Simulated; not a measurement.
# fcc Au(100) / fcc Cu(100) interface: specific resistance

Wanted: 2AR for the fcc Au(100) / fcc Cu(100) interface, at several levels.

Main program and level: unnamed code; plane-wave DFT, PBE, PAW files; ballistic transport by layer matching (Landauer), zero bias; PAW set soft_1, in the first sound run; inputs show where later runs differ.

### Step 1. Starting point

The cell holds 20 atoms: 10 Au and 10 Cu. Cell: a = 2.720 Å, b = 2.720 Å, c = 38.885 Å, α = 90.0°, β = 90.0°, γ = 90.0°. It derives from Au and Cu. Regions: Au, 10 atoms (10 Au); Cu, 10 atoms (10 Cu). The structure's axis is c.

### Step 2. Transmission: PBE

Both metals share one in-plane lattice, the mean of the two, each at its own atomic volume. The two leads are named in the middle of each metal, so that only one of the cell's two interfaces is crossed. The mesh across the current, 46×46, is finer than the density's, because channels open and close sharply across the zone. Energies from -0.27 to 0.27 eV in steps of 0.036 eV cover the slope of the Fermi function at 300 K, so the program can form a conductance.

Contents of input.yaml:

```yaml
crystal:
  lattice:
    - [2.71996048, 0.0, 0.0]
    - [0.0, 2.71996048, 0.0]
    - [0.0, 0.0, 38.8845442776]
  atoms:
    - { symbol: Au, position: [0.0, 0.0, 0.0257171588] }
    - { symbol: Au, position: [0.5, 0.5, 0.0846638377] }
    - { symbol: Au, position: [0.0, 0.0, 0.1436105167] }
    - { symbol: Au, position: [0.5, 0.5, 0.2025571956] }
    - { symbol: Au, position: [0.0, 0.0, 0.2615038745] }
    - { symbol: Au, position: [0.5, 0.5, 0.3204505535] }
    - { symbol: Au, position: [0.0, 0.0, 0.3793972324] }
    - { symbol: Au, position: [0.5, 0.5, 0.4383439113] }
    - { symbol: Au, position: [0.0, 0.0, 0.4972905903] }
    - { symbol: Au, position: [0.5, 0.5, 0.5562372692] }
    - { symbol: Cu, position: [0.0, 0.0, 0.6062372692] }
    - { symbol: Cu, position: [0.5, 0.5, 0.6472905903] }
    - { symbol: Cu, position: [0.0, 0.0, 0.6883439113] }
    - { symbol: Cu, position: [0.5, 0.5, 0.7293972324] }
    - { symbol: Cu, position: [0.0, 0.0, 0.7704505535] }
    - { symbol: Cu, position: [0.5, 0.5, 0.8115038745] }
    - { symbol: Cu, position: [0.0, 0.0, 0.8525571956] }
    - { symbol: Cu, position: [0.5, 0.5, 0.8936105167] }
    - { symbol: Cu, position: [0.0, 0.0, 0.9346638377] }
    - { symbol: Cu, position: [0.5, 0.5, 0.9757171588] }
kpoints:
  mp_grid: { grid: [14, 14, 1] }
hamiltonian:
  xc: pbe
  pseudopotentials: { kind: paw, paw: { folder: soft_1 } }
scf:
  occupations: { method: fermi_dirac, width: 0.1 }
output:
  transmission:
    leads: [[4, 5], [14, 15]]
    kmesh: [46, 46]
    e_range: [-0.27, 0.27]
    de: 0.036
  write_potential: true
  write_density: true
  volumetric_format: npy
  elf: true
```

Run with:

```sh
> dft run input.yaml --threads 4 --pin off --max-ram 15360MiB --backend cpu --events-out ev --progress --plain --runs-dir out
```

Numbers of over 12 decimals in the logs are rounded to 6 here.

The log of the run:

```text
Engine: dft, aarch64-unknown-linux-gnu
Pseudopotentials: kind: paw
Pseudopotential: Au, paw, valence charge 19, recommended cutoff 420 eV (normal), soft_1/Au.paw
Pseudopotential: Cu, paw, valence charge 19, recommended cutoff 420 eV (normal), soft_1/Cu.paw
Functional definition: PBE
  parameter kappa = 0.804
  parameter beta = 0.066725
  exchange = pbe_x(kappa = kappa, mu = beta*pi^2/3)
  correlation = pbe_c(beta = beta)
Crystal: 20 atoms, lattice volume = 287.675 Å³
Basis set: ecut = 420 eV, 5725 PW (Γ)
Bands: 228, of which v1, the nominal top of the filled ones, is band 190 counted from 1 (189 counted from 0)
Symmetry: 16 space group operations
Space group: P4/nmm (ITA 129), of the structure as read, at distance tolerance 6.6e-5 Å
k-points: 36 of 196
Non-local potential: Au, projectors of the file, l = 0: 3, l = 1: 2, l = 2: 2, l = 3: 1
Non-local potential: Cu, projectors of the file, l = 0: 3, l = 1: 2, l = 2: 3, l = 3: 1
PAW form: soft (Blöchl's): semilocal exchange-correlation on the pseudo side does not see the compensation charge
PAW one-centre angular grid: Au, 590 points (default); XC on 64 Gauss nodes
PAW one-centre angular grid: Cu, 590 points (default); XC on 64 Gauss nodes
Initial density: superposition of atomic densities (chi_scale 0.1, normalization cell, long waves of neutral atoms (reshape's long-wave potential 107.48 eV rms, cloud 2.68 Å wide))
Initial wavefunctions: pseudopotential atomic-orbital guess
Functional: x = pbe(κ = 0.804, μ = 0.219515), c = pbe(β = 0.066725)
SCF iter   1: F=—  HF=-197787.819381 eV  |F-HF|=—  |Δ(HF+E_count)|=         —  Δρ=1.64e-1  dr2=1.39e3  ethr=3.10e-3  ⟨swp⟩=4.4  Hψ=24589  notcnv=0  defer=280
preconditioner: auto → Kerker (q_TF=auto, 2.858 Å⁻¹)  [metal: Δε(μ)=0.007 eV  Ē_g=10.363 eV  σ=0.100 eV  W_gap=0.02  n_scr=118 (ndim 8)  ℏωp=32.5 eV  f_vac=0.000  D(μ)=13.92/eV (n_scr^D=128)]
SCF iter   2: F=—  HF=-197772.693170 eV  |F-HF|=—  |Δ(HF+E_count)|=    1.51e1  Δρ=8.24e-2  dr2=5.57e2  ethr=3.10e-3  ⟨swp⟩=2.1  Hψ=13698  notcnv=0  defer=785
SCF iter   3: F=—  HF=-197765.917405 eV  |F-HF|=—  |Δ(HF+E_count)|=    6.78e0  Δρ=4.59e-2  dr2=1.08e2  ethr=3.10e-3  ⟨swp⟩=2.2  Hψ=16751  notcnv=0  defer=867
SCF iter   4: F=—  HF=-197763.998014 eV  |F-HF|=—  |Δ(HF+E_count)|=    1.92e0  Δρ=2.85e-2  dr2=2.38e1  ethr=3.10e-3  ⟨swp⟩=2.2  Hψ=13103  notcnv=0  defer=888
SCF iter   5: F=—  HF=-197763.204889 eV  |F-HF|=—  |Δ(HF+E_count)|=   7.93e-1  Δρ=9.20e-3  dr2=3.71e0  ethr=3.10e-3  ⟨swp⟩=2.2  Hψ=8924  notcnv=0  defer=886
SCF iter   6: F=—  HF=-197763.170405 eV  |F-HF|=—  |Δ(HF+E_count)|=   3.45e-2  Δρ=7.54e-3  dr2=3.30e0  ethr=9.77e-4  ⟨swp⟩=2.1  Hψ=9492  notcnv=0  defer=887
SCF iter   7: F=—  HF=-197763.101358 eV  |F-HF|=—  |Δ(HF+E_count)|=   6.90e-2  Δρ=6.02e-3  dr2=8.04e-1  ethr=8.69e-4  ⟨swp⟩=1.9  Hψ=7512  notcnv=0  defer=887
SCF iter   8: F=—  HF=-197763.072607 eV  |F-HF|=—  |Δ(HF+E_count)|=   2.88e-2  Δρ=2.02e-3  dr2=3.93e-1  ethr=2.11e-4  ⟨swp⟩=1.1  Hψ=8429  notcnv=0  defer=888
SCF iter   9: F=—  HF=-197763.063607 eV  |F-HF|=—  |Δ(HF+E_count)|=   9.00e-3  Δρ=1.85e-3  dr2=1.82e-1  ethr=1.03e-4  ⟨swp⟩=1.1  Hψ=7968  notcnv=0  defer=886
SCF iter  10: F=—  HF=-197763.060570 eV  |F-HF|=—  |Δ(HF+E_count)|=   3.04e-3  Δρ=5.73e-4  dr2=1.46e-2  ethr=4.80e-5  ⟨swp⟩=1.1  Hψ=7724  notcnv=0  defer=880
SCF iter  11: F=—  HF=-197763.060297 eV  |F-HF|=—  |Δ(HF+E_count)|=   2.73e-4  Δρ=3.18e-4  dr2=2.36e-3  ethr=3.85e-6  ⟨swp⟩=1.0  Hψ=7383  notcnv=0  defer=880
SCF iter  12: F=—  HF=-197763.060256 eV  |F-HF|=—  |Δ(HF+E_count)|=   4.09e-5  Δρ=2.68e-4  dr2=4.78e-4  ethr=6.20e-7  ⟨swp⟩=2.0  Hψ=8940  notcnv=0  defer=880
SCF iter  13: F=—  HF=-197763.060244 eV  |F-HF|=—  |Δ(HF+E_count)|=   1.23e-5  Δρ=9.42e-5  dr2=1.87e-4  ethr=1.26e-7  ⟨swp⟩=2.0  Hψ=10199  notcnv=0  defer=880
SCF iter  14: F=—  HF=-197763.060250 eV  |F-HF|=—  |Δ(HF+E_count)|=   6.15e-6  Δρ=4.20e-5  dr2=5.83e-5  ethr=4.93e-8  ⟨swp⟩=1.1  Hψ=7316  notcnv=0  defer=880
SCF iter  15: F=—  HF=-197763.059894 eV  |F-HF|=—  |Δ(HF+E_count)|=   3.57e-4  Δρ=1.92e-5  dr2=7.18e-6  ethr=1.53e-8  ⟨swp⟩=1.1  Hψ=7724  notcnv=0  defer=880
SCF iter  16: F=—  HF=-197763.059894 eV  |F-HF|=—  |Δ(HF+E_count)|=   1.58e-7  Δρ=5.98e-6  dr2=1.21e-6  ethr=1.89e-9  ⟨swp⟩=1.3  Hψ=7333  notcnv=0  defer=880
SCF iter  17: F=—  HF=-197763.059893 eV  |F-HF|=—  |Δ(HF+E_count)|=   4.86e-8  Δρ=7.51e-6  dr2=1.11e-6  ethr=3.19e-10  ⟨swp⟩=2.0  Hψ=9970  notcnv=0  defer=880
SCF iter  18: F=—  HF=-197763.059893 eV  |F-HF|=—  |Δ(HF+E_count)|=   3.25e-8  Δρ=2.53e-6  dr2=2.16e-7  ethr=2.92e-10  ⟨swp⟩=1.1  Hψ=7317  notcnv=0  defer=880
SCF iter  19: F=-197763.059893 eV  HF=-197763.059893 eV  |F-HF|=4.94e-8  |Δ(HF+E_count)|=   1.43e-8  Δρ=2.15e-6  dr2=4.98e-8  ethr=2.63e-11  ⟨swp⟩=9.4  Hψ=30590  notcnv=0
SCF 1 converged in 19 iterations: F = -197763.059893 eV  dr2 = 4.98e-8
  greatest PAW one-centre occupation: 1.000 electrons in one spin orbital (limit 2), on the Au atom at site 9 (counted from 0), in its partial waves of l = 0
transmission: 930 of 9300 steps passed
transmission: 1860 of 9300 steps passed
[...]
transmission: 9300 of 9300 steps passed
SCF converged after 19 iterations
Free energy (F): -197763.059893 eV
Harris-Foulkes:  -197763.059893 eV  (|F-HF|=4.94e-8)
Internal energy: -197762.872335 eV  (E = F + TS)
E sigma→0 (E₀):  -197762.966114 eV
Entropy (-TS):   -0.187559 eV (-9.378 meV/atom)
Fermi energy:    18.944455 eV
--- Per-component energies (eV) ---
  E_band       = -5586.504493
  E_kinetic    = 8403.648312
  E_local      = -152954.432680  (includes V_loc(G=0)·N_el)
  E_nonlocal   = 9882.421008
  E_hartree    = 71985.584926
  E_xc         = -2846.807970
  E_vxc        = -3511.035541  (∫ρ·V_xc dr)
  E_paw        = -115467.740250  (= ΣΔE_a)
  E_vpaw       = -11378.338924  (= ΣTr[D̂ρ^β])
  E_aug_tail   = 0.026901  (compensation charges beyond the density's cutoff)
  E_ewald      = -16765.572582
  E_smearing   = -0.187559  (= −TS)
  E_closure    = -0.000000  (closes the sum)
  Σ components = -197763.059893   (vs F -197763.059893, Δ=0.00e0)
--- Band table (eV; the first three rows and the last of 36) ---
  k-point 0: bands = [... 186 lower, 17.1981, 17.1981, 17.2005, 17.2774, 17.3110, 17.3499, 17.3499, 17.4375, ... 34 higher]
  k-point 1: bands = [... 186 lower, 17.2010, 17.2194, 17.2753, 17.3175, 17.3253, 17.3886, 17.4296, 17.5580, ... 34 higher]
  k-point 2: bands = [... 186 lower, 17.2400, 17.3260, 17.3320, 17.3332, 17.3773, 17.4046, 17.4117, 18.2023, ... 34 higher]
  k-point 35: bands = [... 186 lower, 21.4991, 21.4991, 21.6124, 21.6124, 22.5865, 22.5865, 22.6193, 22.6193, ... 34 higher]
--- Transmission ---
  basis      : 69 plane waves across, 31 finite elements along
  points     : 300, standing for a mesh of 46 x 46
  filling    : by the input's occupations and mesh, since the crystals that have channels conduct as metals do. If one of these is a semiconductor, that mesh has misplaced its level
  energies   : 16 from -0.270000 to 0.270000 eV about the Fermi level, 0.036000 eV apart; the leads are filled to 0.000000 eV, and channels, transmission and decay are at 0.018000 eV
  crystal 0  : Au1, at the sites [4, 5], period 2.2921 Å, over 22.92 Å; its Hamiltonian steps by up to 4.1 meV
    offset         : up to 0.0000 Å between an atom of the period and one for which it stands
    filled         : 7.8 meV under the level at which it is neutral
    channels       : 8.487713e-1 a spin
    conductance    : 8.9090e14 S/m² at 300 K; may be off by some 0.0 % by where its bands' edges are placed, 2.0 % from the k-mesh, 0.1 % from the distance to neutral
    slowest decay  : 0.0186 /Å at (0.0652, 0.0000)
  crystal 1  : Cu1, at the sites [14, 15], period 1.5963 Å, over 15.96 Å; its Hamiltonian steps by up to 1.2 meV
    offset         : up to 0.0000 Å between an atom of the period and one for which it stands
    filled         : 32.8 meV over the level at which it is neutral
    channels       : 1.059074e0 a spin
    conductance    : 1.1073e15 S/m² at 300 K; may be off by some 0.0 % by where its bands' edges are placed, 2.0 % from the k-mesh, 0.6 % from the distance to neutral
    slowest decay  : 0.0318 /Å at (0.4565, 0.0652)
  junction   : crystal 0 to crystal 1, 12.01 to 29.86 Å
    transmission   : 7.647727e-1 a spin
    conductance    : 8.0364e14 S/m² at 300 K (8.0754e14 on every other point, 8.0378e14 on every other energy)
    error estimate : 0.0 % from the energy spacing and 0.1 % from band edges of the leads and from resonances (wavevectors taken as independent; lower de), 1.6 % from the k-mesh, 0.1 % from the steps of its leads' Hamiltonians or their offsets (lay more layers), 0.1 % from the distance to neutral
    resistance     : 2.3153e-4 Ω µm² beyond half of each lead's own
```

Run time: 3.7 min. Hardware: 4 threads of Arm Neoverse V1, shared host; peak memory 2.5 GiB; 14 min of CPU time.

Reading the cycles: dr2 is the Hartree energy of the density residual (eV), the measure of convergence; HF is the Harris–Foulkes estimate of the energy, which meets the free energy F at convergence.

Numbers from this step:

| Quantity | Value |
| --- | --- |
| free energy | -197763.0599 eV |
| energy at zero smearing | -197762.9661 eV |
| Fermi energy | 18.94 eV |
| cell area | 7.398 Å² |
| step of the lead's potential | 4.1 meV |
| ballistic conductance of the lead | 8.91e14 S/m² |
| estimated errors of the lead's conductance | 0, 2, 0.1 % (band edges, k-mesh, distance from neutral) |
| lead conductance per cell | 0.8507 G₀ |
| step of the upper lead's potential | 1.2 meV |
| ballistic conductance of the upper lead | 1.11e15 S/m² |
| conductance of the junction | 8.04e14 S/m² |
| junction conductance per cell | 0.7673 G₀ |
| estimated errors of the junction's conductance | 0, 0.1, 1.6, 0.1, 0.1 % (energy step, band edges, k-mesh, leads' steps, distance from neutral) |
| area resistance that the stack adds (contact term taken off, spin by spin) | 0.2315 fΩ m² |

Per spin. The transmission, zone mean by energy, zero at the Fermi level:

| energy (eV) | transmission, zone mean |
| --- | --- |
| -0.270 | 0.760 |
| -0.234 | 0.759 |
| -0.198 | 0.771 |
| -0.162 | 0.768 |
| -0.126 | 0.769 |
| -0.090 | 0.765 |
| -0.054 | 0.764 |
| -0.018 | 0.768 |
| 0.018 | 0.765 |
| 0.054 | 0.771 |
| 0.090 | 0.774 |
| 0.126 | 0.774 |
| 0.162 | 0.771 |
| 0.198 | 0.768 |
| 0.234 | 0.765 |
| 0.270 | 0.770 |

Per spin. Table of open channels, zone mean by energy, zero at the Fermi level:

| energy (eV) | lead | upper lead |
| --- | --- | --- |
| -0.270 | 0.839 | 1.03 |
| -0.234 | 0.830 | 1.03 |
| -0.198 | 0.845 | 1.03 |
| -0.162 | 0.841 | 1.05 |
| -0.126 | 0.841 | 1.04 |
| -0.090 | 0.845 | 1.03 |
| -0.054 | 0.839 | 1.05 |
| -0.018 | 0.851 | 1.06 |
| 0.018 | 0.849 | 1.06 |
| 0.054 | 0.860 | 1.06 |
| 0.090 | 0.864 | 1.07 |
| 0.126 | 0.866 | 1.08 |
| 0.162 | 0.870 | 1.08 |
| 0.198 | 0.873 | 1.08 |
| 0.234 | 0.860 | 1.08 |
| 0.270 | 0.871 | 1.08 |

Transmission over k1 and k2. At -0.0180 eV from the Fermi level (the log's summary may quote the solved energy on the other side of it).

Ten even steps from '0' (0.000) to '9' (0.998), each cell a mean:
```
000000000155520004554000000000
000369999999999999999999985200
004999999999999999999999999900
008999999999999999999999999950
009999999999999999999999999960
009999999999999999999999999960
029999999999999999999999999970
069999999999999999999999999993
069999999999999999999999999993
039999999999974349999999999971
009999999999940007999999999960
009999999999950008999999999960
059999999999998789999999999992
069999999999999999999999999993
059999999999999999999999999992
009999999999999999999999999960
009999999999999999999999999960
009999999999999999999999999960
006999999999999999999999999930
002899999999999999999999999600
000024555699975559999555541000
000000000000000000000000000000
```
Columns: k1 (b1) from -0.5 to 0.478; rows upwards: k2 (b2) from -0.5 to 0.478.

Open channels over k1 and k2. At -0.0180 eV from the Fermi level (the log's summary may quote the solved energy on the other side of it).

Values, 12 rows by 16 columns, each cell a mean:
```
0.00 0.06 0.36 0.48 0.48 0.68 0.94 1.26 1.26 1.12 0.74 0.51 0.48 0.46 0.13 0.00
0.00 0.74 1.00 1.00 1.00 1.00 1.00 1.00 1.00 1.00 1.00 1.00 1.00 1.00 0.96 0.13
0.00 0.96 1.00 1.00 1.00 1.00 1.00 1.00 1.00 1.00 1.00 1.00 1.00 1.00 1.00 0.30
0.11 0.97 1.00 1.00 1.00 1.00 1.00 1.00 1.00 1.00 1.00 1.00 1.00 1.00 1.00 0.43
0.73 1.00 1.00 1.00 1.00 1.00 1.00 1.00 1.00 1.00 1.00 1.00 1.00 1.00 1.00 0.86
1.70 1.00 1.00 1.00 1.00 1.00 1.00 0.46 0.22 0.97 1.00 1.00 1.00 1.00 1.00 1.35
1.70 1.00 1.00 1.00 1.00 1.00 1.00 0.64 0.48 0.98 1.00 1.00 1.00 1.00 1.00 1.35
0.36 1.00 1.00 1.00 1.00 1.00 1.00 1.00 1.00 1.00 1.00 1.00 1.00 1.00 1.00 0.68
0.03 0.96 1.00 1.00 1.00 1.00 1.00 1.00 1.00 1.00 1.00 1.00 1.00 1.00 1.00 0.33
0.00 0.96 1.00 1.00 1.00 1.00 1.00 1.00 1.00 1.00 1.00 1.00 1.00 1.00 1.00 0.30
0.00 0.55 0.98 1.00 1.00 1.00 1.00 1.00 1.00 1.00 1.00 1.00 1.00 1.00 0.83 0.05
0.00 0.00 0.12 0.22 0.22 0.42 0.89 1.52 1.52 1.25 0.48 0.25 0.22 0.20 0.00 0.00
```
Columns: k1 (b1) from -0.5 to 0.478; rows upwards: k2 (b2) from -0.5 to 0.478.

Electrostatic potential energy in the ca plane at fractional y = 0.000, with atoms of Au and Cu within 0.2 Å of it. With pseudopotentials it is smooth inside the atoms' cores, unlike the true potential.

Values in eV, 5 rows by 16 columns, each cell a mean:
```
-26  14  21  18 -21 -12  20  21  -8 -24  20   3 -32  16  13 -34
  2  19  19  20   5  10  20  19  15  11  20  18   9  20  19   8
 15  20  18  20  16  18  20  18  20  19  20  20  19  20  20  19
-10  18  20  20  -5   1  20  20   8   0  20  14  -5  19  18  -6
-29  12  21  18 -24 -16  20  21 -14 -32  19  -1 -40  14  10 -42
```
Columns run along c (16.0 Å, from fractional 0.38 to 0.79 of the cell; values clipped at the 3rd and 97th percentile), rows up along a (2.7 Å). Atoms in or near the plane, at fractional coordinates: Au at (0.38, 0.00), Au at (0.50, 0.00), Cu at (0.61, 0.00), Cu at (0.69, 0.00), Cu at (0.77, 0.00).

Valence density in the ca plane at fractional y = 0.000, with atoms of Au and Cu within 0.2 Å of it. It is the smooth field of the valence electrons, not physical close to the nuclei.

Values in e/Å³, 5 rows by 16 columns, each cell a mean:
```
 8  1  0  0  6  4  0  0  4 12  0  1 15  0  1 15
 1  0  0  0  1  1  0  0  0  1  0  0  1  0  0  1
 0  0  0  0  0  0  0  0  0  0  0  0  0  0  0  0
 3  0  0  0  2  2  0  0  1  2  0  0  2  0  0  2
10  1  0  0  8  5  0  0  8 22  0  2 28  0  1 29
```
Columns run along c (16.0 Å, from fractional 0.38 to 0.79 of the cell), rows up along a (2.7 Å). Atoms in or near the plane, at fractional coordinates: Au at (0.38, 0.00), Au at (0.50, 0.00), Cu at (0.61, 0.00), Cu at (0.69, 0.00), Cu at (0.77, 0.00).

ELF in the ca plane at fractional y = 0.000, with atoms of Au and Cu within 0.2 Å of it. It is the smooth field of the valence electrons, not physical close to the nuclei.

Values, 5 rows by 16 columns, each cell a mean:
```
0.57 0.26 0.15 0.21 0.54 0.46 0.17 0.17 0.18 0.25 0.23 0.18 0.28 0.20 0.19 0.28
0.35 0.20 0.21 0.20 0.32 0.29 0.20 0.23 0.18 0.19 0.26 0.23 0.17 0.25 0.24 0.17
0.25 0.20 0.23 0.20 0.24 0.23 0.21 0.24 0.21 0.23 0.26 0.27 0.22 0.27 0.27 0.22
0.43 0.22 0.19 0.20 0.40 0.35 0.19 0.21 0.16 0.17 0.25 0.20 0.16 0.23 0.22 0.16
0.65 0.27 0.13 0.21 0.60 0.51 0.17 0.15 0.22 0.36 0.21 0.17 0.42 0.20 0.18 0.42
```
Columns run along c (16.0 Å, from fractional 0.38 to 0.79 of the cell), rows up along a (2.7 Å). Atoms in or near the plane, at fractional coordinates: Au at (0.38, 0.00), Au at (0.50, 0.00), Cu at (0.61, 0.00), Cu at (0.69, 0.00), Cu at (0.77, 0.00).

The larger of the two leads' potential steps is 4.1 meV from period to period, small in itself. The program estimates the junction's conductance to 1.6 % from the k-mesh, 0.1 % from the leads' distance from neutral and 0.1 % from their steps.

### Step 3. Resistance: PBE

This step: plane-wave DFT, PBE, PAW files; ballistic transport by layer matching (Landauer), zero bias; specific resistance of one interface, 1/T less the mean of the leads' 1/N; PAW set soft_1.

This step gave:

- area resistance: 0.2308 fΩ m²
- T over the leads' mean channel count: 0.8050
- twice the interface resistance (2AR, or 2AR* for magnets): 0.4617 fΩ m²

Twice the interface resistance is 0.462 fΩ m² here.

By hand, with T and the leads' channels N averaged over the energies near the Fermi level: RA = A (h/2e²)(1/T − ½[1/N₁ + 1/N₂]) = 7.398×10⁻²⁰ m² × 12 906 Ω × (1/0.7671 − ½[1/0.8497 + 1/1.056]) = 0.231 fΩ m².

(Continued in part 2 of 3.)

[Logs are printed without paths, hosts, clocks, repeated set-up lines and the standing remarks that a program may print on its own settings, such as how far it seeks lower states.]

[Hosts, paths, dates, database ids (printed as entryN), source tags and the programs' standing remarks are cut or masked in the printed files.]
